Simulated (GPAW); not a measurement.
## CrTe2 (2H monolayer): G0W0 with GPAW, start to end

Wanted: ground state, empty states, screening and self-energy for CrTe2 (2H monolayer).

Method: PBE and many-body steps on it, plane waves, in GPAW 26.7.0.

Report form: the programs' logs are mostly left out.

## 1. The starting structure

The cell holds 3 atoms: 1 Cr and 2 Te. Cell: a = 3.710 Å, b = 3.710 Å, c = 14.600 Å, α = 90.0°, β = 90.0°, γ = 120.0°. Vacuum lies along c.

Structure file:

```
Cr Te
1.0
     3.71034    0.00000    0.00000
    -1.85517    3.21325    0.00000
     0.00000    0.00000   14.60000
Cr Te
1 2
Direct
  0.33333 0.66667 0.50000
  0.66667 0.33333 0.62406
  0.66667 0.33333 0.37594
```

The start is a generated structure, not a measured one. Spin-orbit coupling is left out unless a step names it.

## 2. Relaxation

This step: GPAW 26.7.0; DFT, PBE, plane waves, PAW.

Gaps follow bond lengths, so the structure is brought to rest first.

Input file run.py:

```python
import json
import numpy as np
from gpaw.mpi import world
from ase import Atoms
from ase.constraints import FixSymmetry
from ase.filters import FrechetCellFilter
from ase.optimize import BFGS
from gpaw import GPAW, PW, FermiDirac

atoms = Atoms(['Cr', 'Te', 'Te'],
    cell=[[3.7103405600, 0.0000000000, 0.0000000000],
      [-1.8551702800, 3.2132491817, 0.0000000000],
      [0.0000000000, 0.0000000000, 14.6000000000]],
    scaled_positions=[[0.3333333333, 0.6666666667, 0.5000000000],
      [0.6666666667, 0.3333333333, 0.6240648877],
      [0.6666666667, 0.3333333333, 0.3759351123]],
    pbc=(True, True, False))
atoms.set_constraint(FixSymmetry(atoms))
atoms.calc = GPAW(mode=PW(550),
    xc='PBE',
    kpts={'size': (9, 9, 1), 'gamma': True},
    occupations=FermiDirac(0.02),
    convergence={'density': 1e-5},
    txt='relax.txt')
steps = []
opt = BFGS(FrechetCellFilter(atoms, mask=[1, 1, 0, 0, 0, 1]), logfile='bfgs.log')
opt.attach(lambda: steps.append([atoms.get_potential_energy(), atoms.cell[:], atoms.positions.copy(), atoms.get_forces()]))
converged = opt.run(fmax=0.03, steps=50)
res = {'converged': bool(converged), 'steps': steps, 'cell': atoms.cell[:], 'frac': atoms.get_scaled_positions()}

if world.rank == 0:
    with open('result.json', 'w') as f:
        json.dump(res, f, default=lambda x: x.tolist())
```

Run with:

```console
$ mpirun -n 4 gpaw python run.py
```

Wall time 54 s (4 MPI ranks of Arm Neoverse V1, shared host); peak memory 0.99 GiB; 3.6 min of CPU time.

Relaxation path:

| step | energy less that of the first step (eV) | largest force (eV/Å) |
| --- | --- | --- |
| 1 | 0.0000 | 1.5660 |
| 2 | -0.1449 | 1.3577 |
| 3 | -0.4556 | 1.1997 |
| 4 | -0.5355 | 0.0000 |
| 5 | -0.5425 | 0.1731 |
| 6 | -0.5456 | 0.2207 |
| 7 | -0.5504 | 0.2085 |
| 8 | -0.5535 | 0.1079 |
| 9 | -0.5544 | 0.0224 |

The atoms that moved most (Å):

| atom | dx | dy | dz | length |
| --- | --- | --- | --- | --- |
| Te3 | 0.000 | 0.000 | 0.106 | 0.106 |
| Te2 | 0.000 | 0.000 | -0.106 | 0.106 |

Final coordinates:

```xyz
3
Lattice="3.4691 0.0000 0.0000 -1.7346 3.0044 0.0000 0.0000 0.0000 14.6000" Properties=species:S:1:pos:R:3
Cr    0.0000    2.0029    7.3000
Te    1.7346    1.0015    9.0049
Te    1.7346    1.0015    5.5951
```

## 3. Ground state

The ground-state density comes first.

Input file run.py:

```python
import json
import numpy as np
from gpaw.mpi import world
from ase import Atoms
from gpaw import GPAW, PW, FermiDirac

atoms = Atoms(['Cr', 'Te', 'Te'],
    cell=[[3.4691474756, 0.0000000000, 0.0000000000],
      [-1.7345737378, 3.0043698434, 0.0000000000],
      [0.0000000000, 0.0000000000, 14.6000000000]],
    scaled_positions=[[0.3333333333, 0.6666666667, 0.5000000000],
      [0.6666666667, 0.3333333333, 0.6167760604],
      [0.6666666667, 0.3333333333, 0.3832239396]],
    pbc=(True, True, False))
calc = GPAW(mode=PW(450),
    xc='PBE',
    kpts={'size': (12, 12, 1), 'gamma': True},
    occupations=FermiDirac(0.001),
    nbands=-7,
    convergence={'density': 1e-6, 'bands': -3},
    maxiter=100,
    txt='gs.txt')
atoms.calc = calc
res = {'energy': atoms.get_potential_energy()}
kpts = calc.get_ibz_k_points()
res['kpts'] = kpts
res['eigenvalues'] = [calc.get_eigenvalues(kpt=k) for k in range(len(kpts))]
res['n_electrons'] = calc.get_number_of_electrons()
calc.write('gs.gpw')

if world.rank == 0:
    with open('result.json', 'w') as f:
        json.dump(res, f, default=lambda x: x.tolist())
```

Run with:

```console
$ mpirun -n 4 gpaw python run.py
```

The job ended after 11 s (4 MPI ranks; peak memory 0.72 GiB; 45 s of CPU time).

This step gave:

```yaml
total_energy: -16.10 eV
gap: 0.5275 eV
k_of_the_valence_top: 0.3333, 0.3333, 0
k_of_the_conduction_bottom: 0.3333, 0.3333, 0
least_direct_gap: 0.5275 eV
```

The gap is direct, at (0.333, 0.333, 0.000).

## 4. Empty states on the mesh, 12×12×1 mesh, 257 bands

The sums over transitions need many empty states on a uniform mesh; this step solves for them.

Input file run.py:

```python
import json
import numpy as np
from gpaw.mpi import world
from gpaw import GPAW

calc = GPAW('gs.gpw').fixed_density(kpts={'size': (12, 12, 1), 'gamma': True},
    parallel={'domain': 1, 'band': 1},
    txt='nscf.txt')
calc.diagonalize_full_hamiltonian(nbands=257)
calc.write('full.gpw', mode='all')
res = {}
kpts = calc.get_ibz_k_points()
res['kpts'] = kpts
res['eigenvalues'] = [calc.get_eigenvalues(kpt=k) for k in range(len(kpts))]
res['n_electrons'] = calc.get_number_of_electrons()

if world.rank == 0:
    with open('result.json', 'w') as f:
        json.dump(res, f, default=lambda x: x.tolist())
```

Run with:

```console
$ mpirun -n 4 gpaw python run.py
```

It took 3.3 min on 4 MPI ranks; peak memory 4.3 GiB; 13 min of CPU time.

Numbers from this step:

- gap: 0.5275 eV
- k of the valence top: 0.3333, 0.3333, 0
- k of the conduction bottom: 0.3333, 0.3333, 0
- least direct gap: 0.5275 eV
- k points computed: 19
- lowest point of the top converged band, above the valence top: 73.3559 eV

On this mesh the gap is 0.527 eV.

## 5. Screening and self-energy, 12×12×1 mesh, 40 bands, screening to 24 eV

Now the one-shot GW correction: screening in the RPA, then the self-energy of the levels asked for.

This step: G0W0 on PBE, plane waves, PAW.

Input file run.py:

```python
import json
import numpy as np
from gpaw.mpi import world
from gpaw.response.g0w0 import G0W0

gw = G0W0('full.gpw',
    filename='gw',
    kpts=[0, 9],
    bands=(7, 11),
    ecut=24,
    nbands=40,
    truncation='2D',
    integrate_gamma='sphere',
    q0_correction=True,
    frequencies={'type': 'nonlinear', 'domega0': 0.15, 'omega2': 15.0},
    eta=0.1,
    nblocksmax=True)
gw.calculate()
res = {mode: {k: v for k, v in r.items() if k != 'sigma_eskwn'}
       for mode, r in gw.all_results.items()}

if world.rank == 0:
    with open('result.json', 'w') as f:
        json.dump(res, f, default=lambda x: x.tolist())
```

Run with:

```console
$ mpirun -n 4 gpaw python run.py
```

The job ended after 2 min (4 MPI ranks; peak memory 2.2 GiB; 7.9 min of CPU time).

This step gave:

```
G0W0 gap on the points computed              : 0.9236 eV
least direct G0W0 gap on the computed points : 0.9236 eV
Z at the valence top                         : 0.6283
Z at the conduction bottom                   : 0.6121
starting gap on the mesh                     : 0.5275 eV
k of the valence top                         : 0.3333, 0.3333, 0
k of the conduction bottom                   : 0.3333, 0.3333, 0
```

The gap on the mesh goes from 0.53 eV to 0.92 eV, a correction of +0.40 eV.

Limits: finite bands, cutoff and mesh; no spin polarisation; d states lean on the start; no spin-orbit coupling. v1 is the top filled band, c1 the lowest empty one. The levels before and after the correction (eV, zero at the valence-band top of each column):

|  | conduction bottom | valence top |
| --- | --- | --- |
| Kohn-Sham | 0.53 | 0.00 |
| G0W0 | 0.92 | 0.00 |

|  | level | energy (eV) |
| --- | --- | --- |
| Kohn-Sham | (0.333 0.333 0) v2 | -1.248 |
| Kohn-Sham | (0.333 0.333 0) v1 | 0.000 |
| Kohn-Sham | (0.333 0.333 0) c1 | 0.527 |
| Kohn-Sham | (0.333 0.333 0) c2 | 1.263 |
| G0W0 | (0.333 0.333 0) v2 | -1.643 |
| G0W0 | (0.333 0.333 0) v1 | 0.000 |
| G0W0 | (0.333 0.333 0) c1 | 0.924 |
| G0W0 | (0.333 0.333 0) c2 | 1.647 |

## 6. Where the time went

Times are wall times on 4 MPI ranks of Arm Neoverse V1, shared host, good to a factor of about two.

| step | time | share | memory (GiB) |
| --- | --- | --- | --- |
| relaxation | 54 s | 14 % | 0.99 |
| ground state | 11 s | 3 % | 0.72 |
| empty states on the mesh | 3.3 min | 52 % | 4.3 |
| screening and self-energy | 2 min | 31 % | 2.2 |

## 7. What came out

- PBE gap: 0.53 eV, direct
- G0W0 gap on the mesh: 0.92 eV
- GW settings: 12×12×1 mesh, 40 bands, screening to 24 eV, full frequency, Hilbert transform
- known limits: not at the basis limit; no spin polarisation; d states lean on the start; no spin-orbit coupling

G0W0 moves the gap on the mesh from 0.53 eV to 0.92 eV (+0.40 eV), with Z of 0.63 and 0.61 at the edges. Only 2 of the mesh's irreducible points were corrected, so a valley elsewhere could overtake. The dearest step here is «empty states on the mesh». Bands and cutoff are finite, so the gap is not at the basis limit. The miss can reach some tenths of an eV and take either sign; the mesh is an error of its own. These stock PAW sets were not made for GW; the filled d or f shell of Te lies in the frozen core, which bears on start and correction. In the G0W0 run levels were corrected at 2 k points alone, so a gap called «on the mesh» is the least over those, and an edge elsewhere would be missed. Mesh or cutoff lie under what a gap needs, so these runs test behaviour and cost; their gaps are not to be quoted. The runs have no spin polarisation. For a closed low-spin shell that is the natural state; where a d or f shell is open it is a constraint, and the gap is then not the crystal's own. With d states at the gap, one-shot GW leans hard on its start. The many-body steps are scalar-relativistic: spin-orbit coupling is not in them.

[Paths, hosts, dates, memory and timing lines, banners, echoed tables and standing remarks are left out of the program output.]

[Logs are printed without paths, hosts, clocks, repeated set-up lines and the standing remarks that a program may print on its own settings, such as how far it seeks lower states.]

[Runs of the session that timed out or met a known fault of the program may be left out.]

[Hosts, paths, dates, database ids (printed as entryN), source tags and the programs' standing remarks are cut or masked in the printed files.]
